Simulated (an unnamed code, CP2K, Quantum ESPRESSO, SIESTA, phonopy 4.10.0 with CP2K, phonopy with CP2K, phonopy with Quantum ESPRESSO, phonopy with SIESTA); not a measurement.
# SnHBr (P3m1): modes at Γ in several programs, part 2 of 2

Is this structure of SnHBr (P3m1) stable at the zone centre, and do the programs agree?

Quantum ESPRESSO 7.5; DFT PBE, scalar-relativistic, plane waves, PseudoDojo norm-conserving pseudopotentials (first level; the others are named where they enter).

So far, highest optical zone-centre mode (no LO-TO term) (cm⁻¹): step 5 (force constants by phonopy, Quantum ESPRESSO PBE (own cell)) 615; step 8 (force constants by phonopy, SIESTA PBE DZP) 651.

The structure was built from a prototype and need not be the compound's stable phase.

### Step 11. Forces on displaced atoms, CP2K PBE DZVP-MOLOPT-SR-GTH

Input file forces.py:

```python
import os
import numpy as np
from ase.io import read, write
from ase.units import Rydberg
from ase.calculators.cp2k import CP2K
from glob import glob

INP = '''&FORCE_EVAL
 &DFT
  &XC
   &XC_FUNCTIONAL PBE
   &END
  &END
  &MGRID
   REL_CUTOFF 60
  &END
  &QS
   EPS_DEFAULT 1E-12
  &END
  &KPOINTS
   SCHEME MONKHORST-PACK 9 9 6
   GAMMA_CENTERED T
  &END
  &SCF
   EPS_SCF 2E-8
   SCF_GUESS ATOMIC
   ADDED_MOS 8
   &DIAGONALIZATION
   &END
   &MIXING
    METHOD BROYDEN_MIXING
    ALPHA 0.2
    NBUFFER 10
   &END
   &SMEAR
    METHOD FERMI_DIRAC
    ELECTRONIC_TEMPERATURE 300
   &END
  &END
 &END
&END'''

def calculator(label):
    return CP2K(command='mpirun -n 4 cp2k.psmp -s', label=label, xc=None, basis_set='DZVP-MOLOPT-SR-GTH', basis_set_file='BASIS_MOLOPT',
                potential_file='GTH_POTENTIALS', pseudo_potential='GTH-PBE', cutoff=800 * Rydberg, max_scf=200,
                stress_tensor=False, print_level='MEDIUM', inp=INP)

forces = []
for name in sorted(glob('POSCAR-*')):
    atoms = read(name, format='vasp')
    atoms.calc = calculator(name.replace('POSCAR', 'disp'))
    forces.append(atoms.get_forces())
    print(name, 'energy', round(atoms.get_potential_energy(), 6), 'eV  largest force', round(float(abs(forces[-1]).max()), 5), 'eV/A', flush=True)
    atoms.calc.close()
np.save('forces.npy', np.array(forces))
```

Input file POSCAR:

```
Sn Br H 
 1.0000000000000000
     3.9203471614011360    0.0000000000000000    0.0000000000000000
    -1.9601735807005682    3.3951202334275976    0.0000000000000000
     0.0000000000000000    0.0000000000000000    4.6930500999999998
 Sn  Br  H  
   1   1   1
Direct
  0.0000000000000000  0.0000000000000000 -0.1671230000000000
  0.3333333333333332  0.6666666666666665  0.3335666000000000
  0.6666666666666665  0.3333333333333333  0.8334864000000000
```

Input file displace.py:

```python
import phonopy
from phonopy.interface.calculator import read_crystal_structure, write_supercells_with_displacements

cell, info = read_crystal_structure('POSCAR', interface_mode='vasp')
ph = phonopy.Phonopy(cell, supercell_matrix=[1, 1, 1], primitive_matrix='P')
ph.generate_displacements(distance=0.03)
write_supercells_with_displacements('vasp', ph.supercell, ph.supercells_with_displacements)
ph.save('phonopy_disp.yaml')
print(len(ph.supercells_with_displacements), 'displaced supercells of', len(ph.supercell), 'atoms')
```

On the command line:

```sh
python displace.py
python forces.py
```

Worked out from the results:

| Item | Value |
| --- | --- |
| net force left over, by displaced cell | 6.00e-5, 9.00e-5, 9.00e-5, 1.80e-4, 6.00e-5, 6.00e-5 eV/Å |

The largest force components lie between 0.010 and 0.043 eV/Å.

### Step 12. From forces to phonons, CP2K PBE DZVP-MOLOPT-SR-GTH

Input file phonons.py:

```python
import numpy as np
import phonopy

ph = phonopy.load('phonopy_disp.yaml', produce_fc=False, is_nac=False)
f = np.load('forces.npy')
ph.forces = f - f.mean(axis=1, keepdims=True)
ph.produce_force_constants()
ph.symmetrize_force_constants()
ph.run_qpoints([[0, 0, 0]])
print('THz', np.round(ph.qpoints.frequencies[0], 3))
ph.set_irreps([0, 0, 0], degeneracy_tolerance=0.05)
ph.show_irreps()
```

On the command line:

```sh
python phonons.py
```

Worked out from the results:

```
highest optical zone-centre mode (no LO-TO term) : 706.0 cm⁻¹
lowest optical zone-centre mode                  : -50.05 cm⁻¹
```

No LO-TO term; unit eigenvectors of the mass-weighted matrix. Modes at Γ, with each element's share of the kinetic energy (negative means imaginary):

```csv
mode,frequency (cm⁻¹),Sn %,Br %,H %
1,-50.0,40,58,2
2,-50.0,40,58,2
3,0.0,59,40,1
4,0.0,59,40,1
5,0.0,59,40,1
6,46.7,40,59,0
7,458.6,0,2,98
8,458.6,0,2,98
9,706.0,0,1,99
```

The highest optical mode goes from 615 cm⁻¹ in the first level to 706 cm⁻¹ in the same cell.

### Step 13. The two compared: Quantum ESPRESSO PBE PseudoDojo 64 (own cell) and CP2K PBE DZVP-MOLOPT-SR-GTH 800

Modes are paired by rank here, not by symmetry.

Numbers from this step:

* root-mean-square difference: 41.58 cm⁻¹
* largest difference: 91.15 cm⁻¹

Mode numbers are those of the first run; the acoustic modes at Γ are left out. Frequencies side by side, by row:

```csv
q (reciprocal lattice),mode,Quantum ESPRESSO PBE PseudoDojo 64 (own cell) (cm⁻¹),CP2K PBE DZVP-MOLOPT-SR-GTH 800 (cm⁻¹)
0 0 0,1,-51.5,-50.05
0 0 0,2,-51.5,-50.05
0 0 0,6,60.9,46.73
0 0 0,7,489.1,458.6
0 0 0,8,489.1,458.6
0 0 0,9,614.8,706
```

The largest difference on the solved modes is 91.2 cm⁻¹, 15 % of the first level's highest frequency, between 615 and 706 cm⁻¹ as paired by rank.

### Step 14. The ladder

Results are set side by side.

Optical modes at the zone centre, no LO-TO term. Levels:

```csv
level,volume (Å³/atom),highest (cm⁻¹),median (cm⁻¹),lowest optical (cm⁻¹),imaginary modes
Quantum ESPRESSO PBE PseudoDojo 64 (own cell),20.82,614.8,275,-51.5,2
SIESTA PBE DZP,20.82,651.1,305.8,26.3,0
CP2K PBE DZVP-MOLOPT-SR-GTH 800,20.82,706,252.7,-50,2
```

The highest mode spans 614.8 to 706.0 cm⁻¹ over the rows.

### Step 15. Outcome

| Quantity | Value |
| --- | --- |
| space group after relaxation | P3m1 |
| highest and lowest optical mode, Quantum ESPRESSO PBE PseudoDojo 64 (own cell) | 615 and -52 cm⁻¹ |
| highest and lowest optical mode, SIESTA PBE DZP | 651 and 26 cm⁻¹ |
| highest and lowest optical mode, CP2K PBE DZVP-MOLOPT-SR-GTH 800 | 706 and -50 cm⁻¹ |
| highest optical zone-centre mode (no LO-TO term) (first level) | 614.8 cm⁻¹ |

**Reading.** With Quantum ESPRESSO PBE the optical modes of SnHBr at the zone centre run from 52i to 615 cm⁻¹, so the structure is a saddle point at this level. Without the LO-TO term the highest polar mode is the transverse one. In the first level's cell, CP2K PBE DZVP-MOLOPT-SR-GTH 800 misses Quantum ESPRESSO PBE PseudoDojo 64 by 6.8 %, and SIESTA PBE DZP, the farthest, misses it by 9.6 % of its highest frequency (root mean square). SIESTA PBE DZP and CP2K PBE DZVP-MOLOPT-SR-GTH 800 stand 12 % apart by the same measure. Imaginary modes count as negative numbers here; near zero a small change of the force constants moves a frequency far, so these shares overstate differences in soft modes and another measure could rank the levels otherwise. Where modes are paired by rank, a crossing of modes can hide larger changes than these shares show. Only Quantum ESPRESSO PBE PseudoDojo 64 (own cell) and CP2K PBE DZVP-MOLOPT-SR-GTH 800 have imaginary modes at the zone centre. No LO-TO term was added to the displaced-cell results, so polar modes near Γ lack their splitting. These are harmonic frequencies at zero temperature: anharmonic shifts and linewidths and thermal expansion are left out. The structure is a hypothetical one, built on a prototype.

[Host names and launcher messages were left out of these logs when they were recorded.]

[Logs are printed without paths, hosts, clocks, repeated set-up lines and the standing remarks that a program may print on its own settings, such as how far it seeks lower states.]

[Hosts, paths, dates, database ids (printed as entryN), source tags and the programs' standing remarks are cut or masked in the printed files.]
